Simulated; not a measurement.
**(MgO)1(TiC)3 [001] superlattice, started as rocksalt type: phonon inputs changed**

Which inputs matter for the phonons of (MgO)1(TiC)3 [001] superlattice, started as rocksalt type, and which break the run?

Method: DFT PBE, scalar-relativistic, plane waves, PAW.

The structure was built from a prototype and need not be the compound's stable phase.

## (1) Set-up

The structure is tetragonal, space group P4/mmm (No. 123). The conventional cell has a = 3.038 Å, b = 3.038 Å, c = 8.860 Å, α = 90.00°, β = 90.00°, γ = 90.00°. Nearest to C lie 5 Ti at 2.15 to 2.17 Å and 1 Mg at 2.26 Å. C has 6 Ti at 2.15 to 2.16 Å nearest. Nearest to Mg lie 4 O at 2.15 Å and 2 C at 2.26 Å. Nearest to O lie 4 Mg at 2.15 Å and 2 Ti at 2.27 Å. Ti has 5 C at 2.15 to 2.16 Å and 1 O at 2.27 Å nearest. Nearest to Ti lie 6 C at 2.15 to 2.17 Å. Farther neighbours and most contacts between anions are not listed.

## (2) Linear response at the zone centre

The cell comes from relaxations at this level that are not shown. The zone centre is the only wavevector solved here; it holds the modes that light can see, as far as symmetry allows. No field response is asked, since the mesh shows no gap.

input.yaml

```yaml
crystal:
  lattice:
    - [2.1481861133, 2.1481861133, 0.0]
    - [-2.1481861133, 2.1481861133, 0.0]
    - [0.0, 0.0, 8.8595034525]
  atoms:
    - { symbol: C, position: [0.0, 0.0, 0.2551637862] }
    - { symbol: C, position: [0.5, 0.5, 0.5] }
    - { symbol: C, position: [0.0, 0.0, 0.7448362138] }
    - { symbol: Mg, position: [0.0, 0.0, 0.0] }
    - { symbol: O, position: [0.5, 0.5, 0.0] }
    - { symbol: Ti, position: [0.5, 0.5, 0.2563173464] }
    - { symbol: Ti, position: [0.0, 0.0, 0.5] }
    - { symbol: Ti, position: [0.5, 0.5, 0.7436826536] }
kpoints:
  mp_grid: { grid: [12, 12, 4] }
hamiltonian:
  xc: pbe
scf:
  occupations: { method: methfessel_paxton, width: 0.15 }
output:
  eigenvalues: true
phonons:
  method: dfpt
```

The run is started by

```bash
> dft run input.yaml --threads 8 --pin off --max-ram 14336MiB --backend cpu --events-out ev --progress --plain --runs-dir out
```

Numbers of over 12 decimals in the logs are rounded to 6 here.

Output:

```text
zone centre: on kpoints.mp_grid the ground state, and the responses unless they are solved on pairs of k-points, stand on 129 of the mesh's 576 k-points, reduced under 4 symmetry operations, with k and −k counted as one. Each operation leaves every solved displacement unchanged or reverses it
Engine: dft, x86_64-unknown-linux-gnu
Pseudopotentials: kind: paw
Pseudopotential: C, paw, valence charge 4, recommended cutoff 420 eV (normal), C.paw
Pseudopotential: Mg, paw, valence charge 10, recommended cutoff 420 eV (normal), Mg.paw
Pseudopotential: O, paw, valence charge 6, recommended cutoff 420 eV (normal), O.paw
Pseudopotential: Ti, paw, valence charge 12, recommended cutoff 420 eV (normal), Ti.paw
Functional definition: PBE
  parameter kappa = 0.804
  parameter beta = 0.066725
  exchange = pbe_x(kappa = kappa, mu = beta*pi^2/3)
  correlation = pbe_c(beta = beta)
Crystal: 8 atoms, lattice volume = 81.768 Å³
Basis set: ecut = 420 eV, 1589 PW (Γ), exchange–correlation on 48×48×120 points (8 copies of the dense FFT grid, shifted against one another)
Bands: 40, of which v1, the nominal top of the filled ones, is band 32 counted from 1 (31 counted from 0)
Symmetry: 16 space group operations
k-points: 129 of 576 (irreducible under 4 space group operations, time reversal used)
Non-local potential: C, projectors of the file, l = 0: 2, l = 1: 2, l = 2: 1
Non-local potential: Mg, projectors of the file, l = 0: 3, l = 1: 2, l = 2: 1
Non-local potential: O, projectors of the file, l = 0: 2, l = 1: 2, l = 2: 1
Non-local potential: Ti, projectors of the file, l = 0: 3, l = 1: 2, l = 2: 3, l = 3: 1
PAW form: soft (Blöchl's): semilocal exchange-correlation on the pseudo side does not see the compensation charge
PAW one-centre angular grid: C, 110 points (default); XC on 64 Gauss nodes
PAW one-centre angular grid: Mg, 110 points (default); XC on 64 Gauss nodes
PAW one-centre angular grid: O, 110 points (default); XC on 64 Gauss nodes
PAW one-centre angular grid: Ti, 590 points (default); XC on 64 Gauss nodes
Initial density: superposition of atomic densities (neutral atoms: chi_scale 0, normalization atom), corrected by the library's trained network
Initial wavefunctions: pseudopotential atomic-orbital guess
Functional: x = pbe(κ = 0.804, μ = 0.219515), c = pbe(β = 0.066725)
SCF iter   1: F=—  HF=-10749.909750 eV  |F-HF|=—  |Δ(HF+E_count)|=         —  Δρ=4.08e-3  dr2=1.52e-2  ethr=1.77e-3  ⟨swp⟩=4.7  Hψ=18937  notcnv=0
preconditioner: auto → Kerker (q_TF=auto, 2.619 Å⁻¹)  [metal: Δε(μ)=0.012 eV  Ē_g=7.674 eV  σ=0.150 eV  W_gap=0.07  n_scr=26 (ndim 8)  ℏωp=23.2 eV  f_vac=0.000  D(μ)=0.79/eV (n_scr^D=2)]
SCF iter   2: F=—  HF=-10749.907947 eV  |F-HF|=—  |Δ(HF+E_count)|=   1.80e-3  S|Δr|=    0.00e0  Δρ=2.20e-3  dr2=4.79e-3  ethr=2.37e-5  ⟨swp⟩=1.2  Hψ=6264  notcnv=0
SCF iter   3: F=—  HF=-10749.907534 eV  |F-HF|=—  |Δ(HF+E_count)|=   4.13e-4  S|Δr|=    0.00e0  Δρ=4.63e-4  dr2=7.48e-4  ethr=7.49e-6  ⟨swp⟩=2.0  Hψ=6043  notcnv=0
SCF iter   4: F=—  HF=-10749.907437 eV  |F-HF|=—  |Δ(HF+E_count)|=   9.73e-5  S|Δr|=    0.00e0  Δρ=2.04e-4  dr2=3.03e-4  ethr=1.17e-6  ⟨swp⟩=2.0  Hψ=6813  notcnv=0
SCF iter   5: F=—  HF=-10749.907384 eV  |F-HF|=—  |Δ(HF+E_count)|=   5.29e-5  S|Δr|=    0.00e0  Δρ=1.14e-4  dr2=7.55e-5  ethr=4.73e-7  ⟨swp⟩=2.2  Hψ=6600  notcnv=0
SCF iter   6: F=—  HF=-10749.907371 eV  |F-HF|=—  |Δ(HF+E_count)|=   1.36e-5  S|Δr|=    0.00e0  Δρ=4.32e-5  dr2=4.06e-6  ethr=1.18e-7  ⟨swp⟩=2.0  Hψ=6476  notcnv=0
SCF iter   7: F=—  HF=-10749.907369 eV  |F-HF|=—  |Δ(HF+E_count)|=   1.61e-6  S|Δr|=    0.00e0  Δρ=1.89e-5  dr2=2.54e-7  ethr=6.35e-9  ⟨swp⟩=2.0  Hψ=6828  notcnv=0
SCF iter   8: F=—  HF=-10749.907369 eV  |F-HF|=—  |Δ(HF+E_count)|=   2.14e-8  S|Δr|=    0.00e0  Δρ=5.90e-6  dr2=2.47e-8  ethr=3.96e-10  ⟨swp⟩=2.0  Hψ=7608  notcnv=0
SCF iter   9: F=—  HF=-10749.907369 eV  |F-HF|=—  |Δ(HF+E_count)|=  3.26e-10  S|Δr|=    0.00e0  Δρ=1.45e-6  dr2=2.22e-9  ethr=3.86e-11  ⟨swp⟩=2.0  Hψ=7536  notcnv=0
SCF iter  10: F=—  HF=-10749.907369 eV  |F-HF|=—  |Δ(HF+E_count)|=  5.09e-11  S|Δr|=    0.00e0  Δρ=5.27e-7  dr2=2.72e-10  ethr=3.46e-12  ⟨swp⟩=2.0  Hψ=8496  notcnv=0
SCF iter  11: F=—  HF=-10749.907369 eV  |F-HF|=—  |Δ(HF+E_count)|=  3.09e-11  S|Δr|=    0.00e0  Δρ=1.95e-7  dr2=4.05e-11  ethr=1.00e-12  ⟨swp⟩=2.0  Hψ=6593  notcnv=0
SCF iter  12: F=-10749.907369 eV  HF=-10749.907369 eV  |F-HF|=3.64e-12  |Δ(HF+E_count)|=  9.09e-12  S|Δr|=    0.00e0  Δρ=4.36e-8  dr2=2.34e-12  ethr=1.00e-12  ⟨swp⟩=9.0  Hψ=23425  notcnv=0
SCF 1 converged in 12 iterations: F = -10749.907369 eV  dr2 = 2.34e-12
  greatest PAW one-centre occupation: 1.000 electrons in one spin orbital (limit 2), on the Mg atom at site 3 (counted from 0), in its partial waves of l = 0
DFPT response loops at Γ: preconditioner auto → Kerker (q_TF=auto, 2.619 Å⁻¹) (partly filled bands, converged f_vac=0.000); β = 1.00, the filter's whole step (`scf.mixing.beta` (0.50) is not read by the response loops under this deck's `scf.mixing.preconditioner`; to damp them name `kerker` or `kerker_dos`, under which they read `scf.mixing.beta`, and type it under 1.00, their step now; both keys bind the ground state too); Broyden in place of MSR1
SCF converged after 12 iterations
Stability not checked: this state was not tested for a lower state beside it, because cold or Methfessel-Paxton smearing, or corrected tetrahedra, fill the levels in a way that the test cannot read (fill_not_monotonic; see scf.lower_state_search)
Free energy (F): -10749.907369 eV
Harris-Foulkes:  -10749.907369 eV  (|F-HF|=3.64e-12)
Internal energy: -10749.908006 eV  (E = F + TS)
E sigma→0 (E₀):  -10749.907528 eV
Entropy (-TS):   0.000637 eV (0.080 meV/atom)
Fermi energy:    13.159565 eV
--- Per-component energies (eV) ---
  E_band       = -648.636877
  E_kinetic    = 1340.351064
  E_local      = -4013.540007  (includes V_loc(G=0)·N_el)
  E_nonlocal   = 238.692373
  E_hartree    = 1529.838711
  E_xc         = -546.542643
  E_vxc        = -685.849064  (∫ρ·V_xc dr)
  E_paw        = -3885.492967  (= ΣΔE_a)
  E_vpaw       = -587.971571  (= ΣTr[D̂ρ^β])
  E_aug_tail   = 0.002867  (compensation charges beyond the density's cutoff)
  E_ewald      = -5413.217404
  E_smearing   = 0.000637  (= −TS)
  E_closure    = 0.000000  (closes the sum)
  Σ components = -10749.907369   (vs F -10749.907369, Δ=0.00e0)
--- Band table (eV; the first three rows and the last of 129) ---
  k-point 0: bands = [... 28 lower, 13.1474, 13.3221, 13.3221, 13.4803, 13.6163, 14.5613, 14.5613, 14.8274, ... 4 higher]
  k-point 1: bands = [... 28 lower, 13.1395, 13.1395, 13.3247, 13.3247, 13.4940, 14.4359, 14.4359, 15.0114, ... 4 higher]
  k-point 2: bands = [... 28 lower, 13.1315, 13.1315, 13.3268, 13.3268, 13.5073, 14.3630, 14.3630, 15.1449, ... 4 higher]
  k-point 128: bands = [... 28 lower, 11.5192, 11.8556, 11.8556, 12.5455, 13.4012, 13.4012, 15.0953, 15.0953, ... 4 higher]
--- Phonons (Γ-DFPT): 12 representative perturbations + reference, on 129 of 576 k-points (Σ response iterations 38) ---
  k mesh reduced under 4 symmetry operations, with k and −k counted as one. Each operation leaves every solved displacement unchanged or reverses it
  ASR residual: 6.826e-4 → 0.000e0 eV/Å²; symmetrization residual: 2.101e-6 eV/Å²
  ASR residual per site (eV/Å²): 1.57e-4 3.55e-5 1.57e-4 6.83e-4 5.66e-5 3.92e-4 7.10e-5 3.92e-4
  Γ frequencies (cm⁻¹): 0.00 0.00 0.00 190.47 190.47 191.87 191.87 216.40 256.94 259.95 259.95 317.55 372.28 372.28 388.64 480.75 480.75 500.14 500.14 522.58 522.58 590.68 622.46 646.67
  non-analytic LO–TO correction: not included (Born effective charges unavailable; polar crystals: no LO–TO splitting at Γ)
```

Wall time 51 s (8 threads of Intel Xeon Platinum 8488C (Sapphire Rapids), shared host); peak memory 1.9 GiB.

The column dr2 measures how far the density is from self-consistency, as an energy; F and HF (Harris–Foulkes) agree once it is small.

This run has no spin polarisation, although Ti can carry a moment.

Numbers from this step:

| Property | Result |
| --- | --- |
| volume per atom | 10.22 Å³ |
| gap on the k-mesh | 0 eV |
| sum-rule residual before enforcement | 6.83e-4 eV/Å² |
| point group | 4/mmm |
| highest optical mode at the zone centre (no LO-TO term) | 646.7 cm⁻¹ |
| lowest optical zone-centre mode | 190.5 cm⁻¹ |

Patterns of degenerate modes are one choice out of their space. The modes at Γ (shares of kinetic energy by element, %):

```
mode  frequency (cm⁻¹)  symmetry  C %  Mg %  O %  Ti %
   1               0.0  acoustic   16    11    7    65
   2               0.0  acoustic   16    11    7    65
   3               0.0  acoustic   16    11    7    65
   4             190.5        Eg   12     0    0    88
   5             190.5        Eg   12     0    0    88
   6             191.9        Eu    2    56   15    27
   7             191.9        Eu    2    56   15    27
   8             216.4       A2u    4    10   60    26
   9             256.9       A1g    9     0    0    91
  10             259.9        Eu    2    12    0    86
  11             259.9        Eu    2    12    0    86
  12             317.6       A2u    4    13    0    83
  13             372.3        Eu    2    22   72     4
  14             372.3        Eu    2    22   72     4
  15             388.6       A2u    4    64   17    15
  16             480.8        Eu   84     0    5    11
  17             480.8        Eu   84     0    5    11
  18             500.1        Eg   88     0    0    12
  19             500.1        Eg   88     0    0    12
  20             522.6        Eu   93     0    0     7
  21             522.6        Eu   93     0    0     7
  22             590.7       A2u   85     1   10     4
  23             622.5       A2u   87     1    5     7
  24             646.7       A1g   91     0    0     9
```

Displacements in mode 5 (190.5 cm⁻¹), the largest set to 1:
```
C1  -0.75  0.03  0.00
C2   0.00  0.00  0.00
C3   0.75 -0.03  0.00
Mg4  0.00  0.00  0.00
O5   0.00  0.00  0.00
Ti6 -1.00  0.04  0.00
Ti7  0.00  0.00  0.00
Ti8  1.00 -0.04  0.00
```

Displacements in mode 8 (216.4 cm⁻¹), the largest set to 1:
```
C1   0.00  0.00  0.20
C2   0.00  0.00  0.09
C3   0.00  0.00  0.20
Mg4  0.00  0.00  0.33
O5   0.00  0.00  1.00
Ti6  0.00  0.00 -0.25
Ti7  0.00  0.00 -0.12
Ti8  0.00  0.00 -0.25
```

Before it was imposed, the acoustic sum rule was missed by 6.8e-4 eV/Å². Small misses are needed for a sound result but don't prove that mesh and cutoff are converged. The lowest optical mode is real, 190 cm⁻¹.

## (3) Test: Anderson mixing at beta 1.5

The change under test: Anderson mixing at beta 1.5. Strong mixing can keep the SCF from settling. Against the base run the input also has a cap on SCF iterations.

Changes to input.yaml since step 2:

```diff
@@ -20,2 +20,4 @@
   occupations: { method: methfessel_paxton, width: 0.15 }
+  max_iter: 100
+  mixing: { algorithm: anderson, beta: 1.5, ndim: 1, preconditioner: none }
 output:
```

Output:

```text
Error: invalid value for `scf.mixing.beta`: must be finite and in (0, 1]; got 1.5
```

It took 1.1 s on 8 threads; peak memory 0.04 GiB.

The program refused the input before any cycle.

The program's message: “Error: invalid value for `scf.mixing.beta`: must be finite and in (0, 1]; got 1.5”

The fault put into the input: mixing far too strong.

[end of part 1 of 2]

[Logs are printed without paths, hosts, clocks, repeated set-up lines and the standing remarks that a program may print on its own settings, such as how far it seeks lower states.]

[Hosts, paths, dates, database ids (printed as entryN), source tags and the programs' standing remarks are cut or masked in the printed files.]
